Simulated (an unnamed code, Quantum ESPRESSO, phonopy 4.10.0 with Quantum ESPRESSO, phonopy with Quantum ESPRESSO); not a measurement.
# RbSbSe3 (Pm-3m): converging finite-displacement phonons

Wanted: convergence of finite-displacement phonons of RbSbSe3 (Pm-3m).

Program: Quantum ESPRESSO 7.5. Level of theory: DFT PBEsol, plane waves, GBRV ultrasoft pseudopotentials (first level). Results are calculated unless marked as measured.

The structure was built from a prototype and need not be the compound's stable phase.

## Step 1: The structure

It takes space group Pm-3m (No. 221, cubic). Conventional cell: a = 5.316 Å, b = 5.316 Å, c = 5.316 Å, α = 90.00°, β = 90.00°, γ = 90.00°. Nearest to Rb lie 12 Se at 3.76 Å. Nearest to Sb lie 6 Se at 2.66 Å. Se has 2 Sb at 2.66 Å and 4 Rb at 3.76 Å nearest. Farther neighbours and most contacts between anions are not listed.

## Step 2: A first look

A cheap run with smearing and empty bands tells whether the crystal has a gap, which sets the smearing width and the k meshes later on.

This step: DFT PBEsol, scalar-relativistic, plane waves, PAW; PAW set soft_1 (unnamed code).

The input, input.yaml:

```yaml
crystal:
  lattice:
    - [5.3156, 0.0, 0.0]
    - [0.0, 5.3156, 0.0]
    - [0.0, 0.0, 5.3156]
  atoms:
    - { symbol: Rb, position: [0.0, 0.0, 0.0] }
    - { symbol: Sb, position: [0.5, 0.5, 0.5] }
    - { symbol: Se, position: [0.5, 0.5, 0.0] }
    - { symbol: Se, position: [0.5, 0.0, 0.5] }
    - { symbol: Se, position: [0.0, 0.5, 0.5] }
kpoints:
  mp_grid: { grid: [4, 4, 4] }
hamiltonian:
  xc: pbesol
  pseudopotentials: { kind: paw, paw: { folder: soft_1 }, xc_functional: pbe }
scf:
  occupations: { method: gaussian, width: 0.1 }
output:
  forces: true
  stress: true
  eigenvalues: true
```

The run is started by

```console
$ dft run input.yaml --threads 4 --pin off --max-ram 9216MiB --backend cpu --events-out ev --progress --plain --runs-dir out
```

Numbers of over 12 decimals in the logs are rounded to 6 here.

Log:

```text
Engine: dft, aarch64-unknown-linux-gnu
Pseudopotentials: kind: paw
Pseudopotential: Rb, paw, valence charge 9, recommended cutoff 420 eV (normal), soft_1/Rb.paw
Pseudopotential: Sb, paw, valence charge 15, recommended cutoff 420 eV (normal), soft_1/Sb.paw
Pseudopotential: Se, paw, valence charge 16, recommended cutoff 420 eV (normal), soft_1/Se.paw
Functional definition: PBEsol
  exchange = pbesol_x
  correlation = pbesol_c
Crystal: 5 atoms, lattice volume = 150.195 Å³
Basis set: ecut = 420 eV, 2945 PW (Γ), exchange–correlation on 72×72×72 points (8 copies of the dense FFT grid, shifted against one another)
Bands: 44, of which v1, the nominal top of the filled ones, is band 36 counted from 1 (35 counted from 0)
Symmetry: 48 space group operations
Space group: Pm-3m (ITA 221), of the structure as read, at distance tolerance 5.3e-5 Å
k-points: 10 of 64
[...]
--- Forces (eV/Å), atoms counted from 1 ---
  atom   1  Rb    -0.00000000     0.00000000     0.00000000
  atom   2  Sb     0.00000000    -0.00000000    -0.00000000
  atom   3  Se     0.00000000     0.00000000     0.00000000
  atom   4  Se     0.00000000    -0.00000000     0.00000000
  atom   5  Se     0.00000000    -0.00000000    -0.00000000
  max |Σ_I F_I| component: 7.42e-29 eV/Å
--- Stress (GPa, compression-positive) ---
        0.207582       0.000000       0.000000
        0.000000       0.207582       0.000000
       -0.000000       0.000000       0.207582
  P = ⅓ Tr σ = 0.2076 GPa (2.076 kbar)
--- Band table (eV; the first three rows and the last of 10) ---
  k-point 0: bands = [... 32 lower, 5.4228, 5.4228, 5.5907, 5.5907, 5.5907, 9.8582, 10.8799, 10.8799, ... 3 higher]
  k-point 1: bands = [... 32 lower, 5.1367, 5.1985, 5.3564, 5.4768, 5.4768, 10.6914, 10.9204, 11.1439, ... 3 higher]
  k-point 2: bands = [... 32 lower, 4.8433, 5.0026, 5.4106, 5.4106, 6.2179, 7.8642, 11.6346, 11.8681, ... 3 higher]
  k-point 9: bands = [... 32 lower, 4.8123, 6.5681, 6.5681, 6.5681, 6.7024, 6.7024, 6.7024, 8.8473, ... 3 higher]
[key lines of the parts left out:]
SCF converged after 8 iterations
Free energy (F): -25899.170057 eV
Fermi energy:    5.993490 eV
```

Elapsed: 1.4 s, on 4 threads of Arm Neoverse V2, shared host; peak memory 0.64 GiB.

Worked out from the results:

| Quantity | Value |
| --- | --- |
| pressure | 0.2076 GPa |
| volume per atom | 30.04 Å³ |
| gap on the k-mesh | 0 eV |

No gap opens on this mesh, so smearing is kept; the start stands at 0.21 GPa.

## Step 3: The level's own cell, Quantum ESPRESSO PBEsol

A level has its own equilibrium cell, which is sought here. Plane waves with GBRV ultrasoft potentials: the basis doesn't move with the atoms and converges with the cutoff.

This step: DFT PBEsol, plane waves, GBRV ultrasoft pseudopotentials (Quantum ESPRESSO 7.5).

The input, relax.py:

```python
import os
import numpy as np
from ase.io import read, write
from ase.calculators.espresso import Espresso, EspressoProfile
from ase.constraints import FixSymmetry
from ase.optimize import BFGS
from ase.filters import FrechetCellFilter

def calculator(label):
    return Espresso(profile=EspressoProfile(command='mpirun -n 4 pw.x -nk 4', pseudo_dir=os.path.abspath('pseudo')), directory=label,
                    pseudopotentials={'Rb': 'Rb.upf', 'Sb': 'Sb.upf', 'Se': 'Se.upf'}, kpts=(8, 8, 8),
                    input_data=dict(ecutwfc=70.0, ecutrho=420.0, occupations='smearing', smearing='fd', degauss=0.00735, conv_thr=1e-10,
                                    mixing_beta=0.7, electron_maxstep=200, tprnfor=True, tstress=True))

atoms = read('POSCAR')
atoms.set_constraint(FixSymmetry(atoms, symprec=1e-3))
atoms.calc = calculator('relax')
opt = BFGS(FrechetCellFilter(atoms), trajectory='relax.traj')
if not opt.run(fmax=0.002, steps=80):
    raise RuntimeError('relaxation not converged')
print('cell', atoms.cell.cellpar().round(4), 'volume per atom', round(atoms.get_volume() / len(atoms), 4))
```

The input, POSCAR:

```
Rb Sb Se
 1.0000000000000000
     5.3155999999999999    0.0000000000000000    0.0000000000000000
     0.0000000000000000    5.3155999999999999    0.0000000000000000
     0.0000000000000000    0.0000000000000000    5.3155999999999999
 Rb  Sb  Se 
   1   1   3
Direct
  0.0000000000000000  0.0000000000000000  0.0000000000000000
  0.5000000000000000  0.5000000000000000  0.5000000000000000
  0.5000000000000000  0.5000000000000000  0.0000000000000000
  0.5000000000000000  0.0000000000000000  0.5000000000000000
  0.0000000000000000  0.5000000000000000  0.5000000000000000
```

The run is started by

```console
$ python relax.py
```

Log:

```text

```

The run was cut off at its time limit.

No relaxed cell came of it, so the runs below take the starting cell.

## Step 4: Displaced cells, cutoff 16 Ry

At the zone centre all cells move alike, so single atoms of the unit cell are moved, by 0.02 Å along the few directions that symmetry leaves unlike. No relaxation ended before, so this is the starting cell.

The input, forces.py:

```python
import os
import numpy as np
from ase.io import read, write
from ase.calculators.espresso import Espresso, EspressoProfile
from glob import glob

def calculator(label):
    return Espresso(profile=EspressoProfile(command='mpirun -n 4 pw.x -nk 4', pseudo_dir=os.path.abspath('pseudo')), directory=label,
                    pseudopotentials={'Rb': 'Rb.upf', 'Sb': 'Sb.upf', 'Se': 'Se.upf'}, kpts=(8, 8, 8),
                    input_data=dict(ecutwfc=16.0, ecutrho=96.0, occupations='smearing', smearing='fd', degauss=0.00735, conv_thr=1e-10,
                                    mixing_beta=0.7, electron_maxstep=200, tprnfor=True, tstress=False))

forces = []
for name in sorted(glob('POSCAR-*')):
    atoms = read(name, format='vasp')
    atoms.calc = calculator(name.replace('POSCAR', 'disp'))
    forces.append(atoms.get_forces())
    print(name, 'energy', round(atoms.get_potential_energy(), 6), 'eV  largest force', round(float(abs(forces[-1]).max()), 5), 'eV/A', flush=True)
np.save('forces.npy', np.array(forces))
```

POSCAR is that of step 3.

The input, displace.py:

```python
import phonopy
from phonopy.interface.calculator import read_crystal_structure, write_supercells_with_displacements

cell, info = read_crystal_structure('POSCAR', interface_mode='vasp')
ph = phonopy.Phonopy(cell, supercell_matrix=[1, 1, 1], primitive_matrix='P')
ph.generate_displacements(distance=0.02)
write_supercells_with_displacements('vasp', ph.supercell, ph.supercells_with_displacements)
ph.save('phonopy_disp.yaml')
print(len(ph.supercells_with_displacements), 'displaced supercells of', len(ph.supercell), 'atoms')
```

The run is started by

```console
$ python displace.py
$ python forces.py
```

Log:

```text
POSCAR-001 energy -4932.509151 eV  largest force 0.00989 eV/A
POSCAR-002 energy -4932.509416 eV  largest force 0.02723 eV/A
POSCAR-003 energy -4932.509124 eV  largest force 0.01273 eV/A
```

The largest force components lie between 0.0099 and 0.027 eV/Å.

## Step 5: From forces to phonons, cutoff 16 Ry

Forces over shifts give the constants, symmetry fills in the rest, and the drift of the forces is removed so that the acoustic modes vanish at Γ.

The input, phonons.py:

```python
import numpy as np
import phonopy

ph = phonopy.load('phonopy_disp.yaml', produce_fc=False, is_nac=False)
f = np.load('forces.npy')
ph.forces = f - f.mean(axis=1, keepdims=True)
ph.produce_force_constants()
ph.symmetrize_force_constants()
ph.run_qpoints([[0, 0, 0]])
print('THz', np.round(ph.qpoints.frequencies[0], 3))
ph.set_irreps([0, 0, 0], degeneracy_tolerance=0.05)
ph.show_irreps()
```

The run is started by

```console
$ python phonons.py
```

Log:

```text
THz [-2.252 -2.252 -2.252 -0.784 -0.784 -0.784 -0.    -0.     0.     1.098
  1.098  1.098  1.875  1.875  1.875]

-------------------------------
  Irreducible representations
-------------------------------
q-point: [0. 0. 0.]
Point group: m-3m
Point group at q-point: m-3m

Original rotation matrices:

     1         2         3         4         5         6
 --------  --------  --------  --------  --------  --------
  1  0  0  -1  0  0   0 -1  0   0  1  0  -1  0  0   1  0  0
  0  1  0   0 -1  0   1  0  0  -1  0  0   0 -1  0   0  1  0
  0  0  1   0  0 -1   0  0  1   0  0 -1   0  0  1   0  0 -1

     7         8         9        10        11        12
 --------  --------  --------  --------  --------  --------
  0  1  0   0 -1  0   1  0  0  -1  0  0   0 -1  0   0  1  0
 -1  0  0   1  0  0   0 -1  0   0  1  0  -1  0  0   1  0  0
  0  0  1   0  0 -1   0  0 -1   0  0  1   0  0 -1   0  0  1

    13        14        15        16        17        18
 --------  --------  --------  --------  --------  --------
 -1  0  0   1  0  0   0  1  0   0 -1  0   0  0  1   0  0 -1
  0  1  0   0 -1  0   1  0  0  -1  0  0   1  0  0  -1  0  0
  0  0 -1   0  0  1   0  0 -1   0  0  1   0  1  0   0 -1  0

    19        20        21        22        23        24
 --------  --------  --------  --------  --------  --------
  0  0  1   0  0 -1   0  0  1   0  0 -1   0  0  1   0  0 -1
  0 -1  0   0  1  0  -1  0  0   1  0  0   0  1  0   0 -1  0
  1  0  0  -1  0  0   0 -1  0   0  1  0  -1  0  0   1  0  0

    25        26        27        28        29        30
 --------  --------  --------  --------  --------  --------
  0  0 -1   0  0  1   0  0 -1   0  0  1   0  0 -1   0  0  1
  1  0  0  -1  0  0   0 -1  0   0  1  0  -1  0  0   1  0  0
  0 -1  0   0  1  0  -1  0  0   1  0  0   0  1  0   0 -1  0

    31        32        33        34        35        36
 --------  --------  --------  --------  --------  --------
  0  0 -1   0  0  1   0  1  0   0 -1  0   1  0  0  -1  0  0
[...]
37        38        39        40        41        42
 --------  --------  --------  --------  --------  --------
[...]
43        44        45        46        47        48
 --------  --------  --------  --------  --------  --------
[...]
Transformation matrix:

 1.000  0.000  0.000
 0.000  1.000  0.000
 0.000  0.000  1.000

Rotation matrices after transformation matrix:

     E         i        C4        S4       C4^2       sgh
 --------  --------  --------  --------  --------  --------
[...]
C4        S4       C4^2       sgh       C2        sgd
 --------  --------  --------  --------  --------  --------
[...]
C4^2       sgh       C2        sgd       C3        S6
 --------  --------  --------  --------  --------  --------
[...]
C2        sgd       C3        S6        C4        S4
 --------  --------  --------  --------  --------  --------
[...]
C3        S6        C2        sgd       C3        S6
 --------  --------  --------  --------  --------  --------
[...]
C4        S4        C3        S6        C4        S4
 --------  --------  --------  --------  --------  --------
[...]
0  1  0   0 -1  0   0  0  1   0  0 -1   0  0  1   0  0 -1
  1  0  0  -1  0  0   1  0  0  -1  0  0   0 -1  0   0  1  0

    C3        S6        C2        sgd       C3        S6
 --------  --------  --------  --------  --------  --------
  0 -1  0   0  1  0  -1  0  0   1  0  0   0 -1  0   0  1  0
  0  0  1   0  0 -1   0  0  1   0  0 -1   0  0 -1   0  0  1
 -1  0  0   1  0  0   0  1  0   0 -1  0   1  0  0  -1  0  0

    C2        sgd       C3        S6        C4        S4
 --------  --------  --------  --------  --------  --------
 -1  0  0   1  0  0   0  1  0   0 -1  0   1  0  0  -1  0  0
  0  0 -1   0  0  1   0  0 -1   0  0  1   0  0 -1   0  0  1
  0 -1  0   0  1  0  -1  0  0   1  0  0   0  1  0   0 -1  0

Character table:

  1 (  -2.252): T1u
    ( 3,   0.0) ( 3, 180.0) ( 1,   0.0) ( 1, 180.0) ( 1, 180.0) ( 1,   0.0)
    ( 1,   0.0) ( 1, 180.0) ( 1, 180.0) ( 1,   0.0) ( 1, 180.0) ( 1,   0.0)
    ( 1, 180.0) ( 1,   0.0) ( 1, 180.0) ( 1,   0.0) ( 0,   0.0) ( 0,   0.0)
    ( 1, 180.0) ( 1,   0.0) ( 0,   0.0) ( 0,   0.0) ( 1,   0.0) ( 1, 180.0)
    ( 0,   0.0) ( 0,   0.0) ( 1, 180.0) ( 1,   0.0) ( 0,   0.0) ( 0,   0.0)
    ( 1,   0.0) ( 1, 180.0) ( 0,   0.0) ( 0,   0.0) ( 1,   0.0) ( 1, 180.0)
    ( 0,   0.0) ( 0,   0.0) ( 1, 180.0) ( 1,   0.0) ( 0,   0.0) ( 0,   0.0)
    ( 1, 180.0) ( 1,   0.0) ( 0,   0.0) ( 0,   0.0) ( 1,   0.0) ( 1, 180.0)

  4 (  -0.784): T2u
    ( 3,   0.0) ( 3, 180.0) ( 1, 180.0) ( 1,   0.0) ( 1, 180.0) ( 1,   0.0)
    ( 1, 180.0) ( 1,   0.0) ( 1, 180.0) ( 1,   0.0) ( 1,   0.0) ( 1, 180.0)
    ( 1, 180.0) ( 1,   0.0) ( 1,   0.0) ( 1, 180.0) ( 0,   0.0) ( 0,   0.0)
    ( 1,   0.0) ( 1, 180.0) ( 0,   0.0) ( 0,   0.0) ( 1, 180.0) ( 1,   0.0)
    ( 0,   0.0) ( 0,   0.0) ( 1,   0.0) ( 1, 180.0) ( 0,   0.0) ( 0,   0.0)
    ( 1, 180.0) ( 1,   0.0) ( 0,   0.0) ( 0,   0.0) ( 1, 180.0) ( 1,   0.0)
    ( 0,   0.0) ( 0,   0.0) ( 1,   0.0) ( 1, 180.0) ( 0,   0.0) ( 0,   0.0)
    ( 1,   0.0) ( 1, 180.0) ( 0,   0.0) ( 0,   0.0) ( 1, 180.0) ( 1,   0.0)

  7 (  -0.000): T1u
[...]
10 (   1.098): T1u
[...]
13 (   1.875): T1u
    ( 3,   0.0) ( 3, 180.0) ( 1,   0.0) ( 1, 180.0) ( 1, 180.0) ( 1,   0.0)
    ( 1,   0.0) ( 1, 180.0) ( 1, 180.0) ( 1,   0.0) ( 1, 180.0) ( 1,   0.0)
    ( 1, 180.0) ( 1,   0.0) ( 1, 180.0) ( 1,   0.0) ( 0,   0.0) ( 0,   0.0)
    ( 1, 180.0) ( 1,   0.0) ( 0,   0.0) ( 0,   0.0) ( 1,   0.0) ( 1, 180.0)
    ( 0,   0.0) ( 0,   0.0) ( 1, 180.0) ( 1,   0.0) ( 0,   0.0) ( 0,   0.0)
    ( 1,   0.0) ( 1, 180.0) ( 0,   0.0) ( 0,   0.0) ( 1,   0.0) ( 1, 180.0)
    ( 0,   0.0) ( 0,   0.0) ( 1, 180.0) ( 1,   0.0) ( 0,   0.0) ( 0,   0.0)
    ( 1, 180.0) ( 1,   0.0) ( 0,   0.0) ( 0,   0.0) ( 1,   0.0) ( 1, 180.0)
```

Numbers from this step:

```yaml
highest_optical_zone_centre_mode_no_lo_to_term: 62.53 cm⁻¹
lowest_optical_zone_centre_mode: -75.13 cm⁻¹
```

No LO-TO term; unit eigenvectors of the mass-weighted matrix. The modes at Γ (shares of kinetic energy by element, %) (negative means imaginary):

| mode | frequency (cm⁻¹) | symmetry | Rb % | Sb % | Se % |
| --- | --- | --- | --- | --- | --- |
| 1 | -75.1 | T1u | 5 | 65 | 31 |
| 2 | -75.1 | T1u | 5 | 65 | 31 |
| 3 | -75.1 | T1u | 5 | 65 | 31 |
| 4 | -26.2 | T2u | 0 | 0 | 100 |
| 5 | -26.2 | T2u | 0 | 0 | 100 |
| 6 | -26.2 | T2u | 0 | 0 | 100 |
| 7 | 0.0 | T1u | 19 | 27 | 53 |
| 8 | 0.0 | T1u | 19 | 27 | 53 |
| 9 | 0.0 | T1u | 19 | 27 | 53 |
| 10 | 36.6 | T1u | 76 | 1 | 24 |
| 11 | 36.6 | T1u | 76 | 1 | 24 |
| 12 | 36.6 | T1u | 76 | 1 | 24 |
| 13 | 62.5 | T1u | 0 | 7 | 93 |
| 14 | 62.5 | T1u | 0 | 7 | 93 |
| 15 | 62.5 | T1u | 0 | 7 | 93 |

Displacements in mode 2 (-75.1 cm⁻¹), the largest set to 1:
```
Rb1  0.00 -0.02 -0.32
Sb2  0.00  0.05  1.00
Se3  0.00 -0.03  0.01
Se4  0.00  0.00 -0.60
Se5  0.00 -0.03 -0.60
```

Displacements in mode 13 (62.5 cm⁻¹), the largest set to 1:
```
Rb1  0.00 -0.01 -0.04
Sb2 -0.01 -0.07 -0.24
Se3 -0.01 -0.08  1.00
Se4 -0.01  0.27 -0.29
Se5  0.05 -0.08 -0.29
```

The lowest optical mode at Γ is imaginary, 75i cm⁻¹.

## Step 6: Forces on displaced atoms, cutoff 24 Ry

The cutoff sets the plane-wave basis or, with atomic orbitals, the real-space grid on which the energy ripples as atoms move; second derivatives magnify both errors, so it is scanned. No relaxation ended before, so this is the starting cell.

forces.py: that of step 4 with these lines changed.

```diff
@@ -9,3 +9,3 @@
                     pseudopotentials={'Rb': 'Rb.upf', 'Sb': 'Sb.upf', 'Se': 'Se.upf'}, kpts=(8, 8, 8),
-                    input_data=dict(ecutwfc=16.0, ecutrho=96.0, occupations='smearing', smearing='fd', degauss=0.00735, conv_thr=1e-10,
+                    input_data=dict(ecutwfc=24.0, ecutrho=144.0, occupations='smearing', smearing='fd', degauss=0.00735, conv_thr=1e-10,
                                     mixing_beta=0.7, electron_maxstep=200, tprnfor=True, tstress=False))
```

POSCAR is that of step 4.

displace.py is that of step 4.

The run is started by

```console
$ python displace.py
$ python forces.py
```

Log:

```text
POSCAR-001 energy -4998.363338 eV  largest force 0.01763 eV/A
POSCAR-002 energy -4998.363316 eV  largest force 0.06074 eV/A
POSCAR-003 energy -4998.363178 eV  largest force 0.05299 eV/A
```

The largest force components lie between 0.018 and 0.061 eV/Å.

## Step 7: From forces to phonons, cutoff 24 Ry

phonons.py is that of step 5.

The run is started by

```console
$ python phonons.py
```

Log:

```text
THz [-2.176 -2.176 -2.176 -0.999 -0.999 -0.999 -0.    -0.     0.     1.794
  1.794  1.794  4.036  4.036  4.036]

-------------------------------
  Irreducible representations
-------------------------------
q-point: [0. 0. 0.]
Point group: m-3m
Point group at q-point: m-3m

Original rotation matrices:

     1         2         3         4         5         6
 --------  --------  --------  --------  --------  --------
  1  0  0  -1  0  0   0 -1  0   0  1  0  -1  0  0   1  0  0
  0  1  0   0 -1  0   1  0  0  -1  0  0   0 -1  0   0  1  0
  0  0  1   0  0 -1   0  0  1   0  0 -1   0  0  1   0  0 -1

     7         8         9        10        11        12
 --------  --------  --------  --------  --------  --------
[...]
13        14        15        16        17        18
 --------  --------  --------  --------  --------  --------
[...]
37        38        39        40        41        42
[...]
43        44        45        46        47        48
[...]
Transformation matrix:

 1.000  0.000  0.000
 0.000  1.000  0.000
[...]
C2        sgd       C3        S6        C4        S4
[...]
C3        S6        C2        sgd       C3        S6
[...]
C4        S4        C3        S6        C4        S4
[...]
C3        S6        C2        sgd       C3        S6
 --------  --------  --------  --------  --------  --------
[...]
C2        sgd       C3        S6        C4        S4
 --------  --------  --------  --------  --------  --------
[...]
0  0 -1   0  0  1   0  0 -1   0  0  1   0  0 -1   0  0  1
  0 -1  0   0  1  0  -1  0  0   1  0  0   0  1  0   0 -1  0

Character table:

  1 (  -2.176): T1u
    ( 3,   0.0) ( 3, 180.0) ( 1,   0.0) ( 1, 180.0) ( 1, 180.0) ( 1,   0.0)
    ( 1,   0.0) ( 1, 180.0) ( 1, 180.0) ( 1,   0.0) ( 1, 180.0) ( 1,   0.0)
    ( 1, 180.0) ( 1,   0.0) ( 1, 180.0) ( 1,   0.0) ( 0,   0.0) ( 0,   0.0)
[...]
4 (  -0.999): T2u
[...]
7 (  -0.000): T1u
[...]
10 (   1.794): T1u
[...]
13 (   4.036): T1u
[...]
( 0,   0.0) ( 0,   0.0) ( 1, 180.0) ( 1,   0.0) ( 0,   0.0) ( 0,   0.0)
    ( 1, 180.0) ( 1,   0.0) ( 0,   0.0) ( 0,   0.0) ( 1,   0.0) ( 1, 180.0)
```

The highest optical mode goes from 63 cm⁻¹ in the first run to 135 cm⁻¹ in the same cell.

## Step 8: Side by side: Quantum ESPRESSO PBEsol GBRV ultrasoft 16 and Quantum ESPRESSO PBEsol GBRV ultrasoft 24

Both runs label their modes, so like is set beside like.

Worked out from the results:

```yaml
root_mean_square_difference: 38.07 cm⁻¹
largest_difference: 72.1 cm⁻¹
```

Optical modes, paired by symmetry label. Frequencies side by side, by row:

```
q (reciprocal lattice)  mode  Quantum ESPRESSO PBEsol GBRV ultrasoft 16 (cm⁻¹)  Quantum ESPRESSO PBEsol GBRV ultrasoft 24 (cm⁻¹)
                 0 0 0     1                                            -75.13                                            -72.59
                 0 0 0     2                                            -75.13                                            -72.59
                 0 0 0     3                                            -75.13                                            -72.59
                 0 0 0     4                                            -26.17                                            -33.31
                 0 0 0     5                                            -26.17                                            -33.31
                 0 0 0     6                                            -26.17                                            -33.31
                 0 0 0    10                                             36.62                                             59.86
                 0 0 0    11                                             36.62                                             59.86
                 0 0 0    12                                             36.62                                             59.86
                 0 0 0    13                                             62.53                                             134.6
                 0 0 0    14                                             62.53                                             134.6
                 0 0 0    15                                             62.53                                             134.6
```

The largest difference on the solved modes is 72.1 cm⁻¹, 96 % of the first level's largest frequency in size, on a mode that goes from 63 to 135 cm⁻¹.

(Part 1 of 2 ends here.)

[Host names and launcher messages were left out of these logs when they were recorded.]

[Logs are printed without paths, hosts, clocks, repeated set-up lines and the standing remarks that a program may print on its own settings, such as how far it seeks lower states.]

[Hosts, paths, dates, database ids (printed as entryN), source tags and the programs' standing remarks are cut or masked in the printed files.]
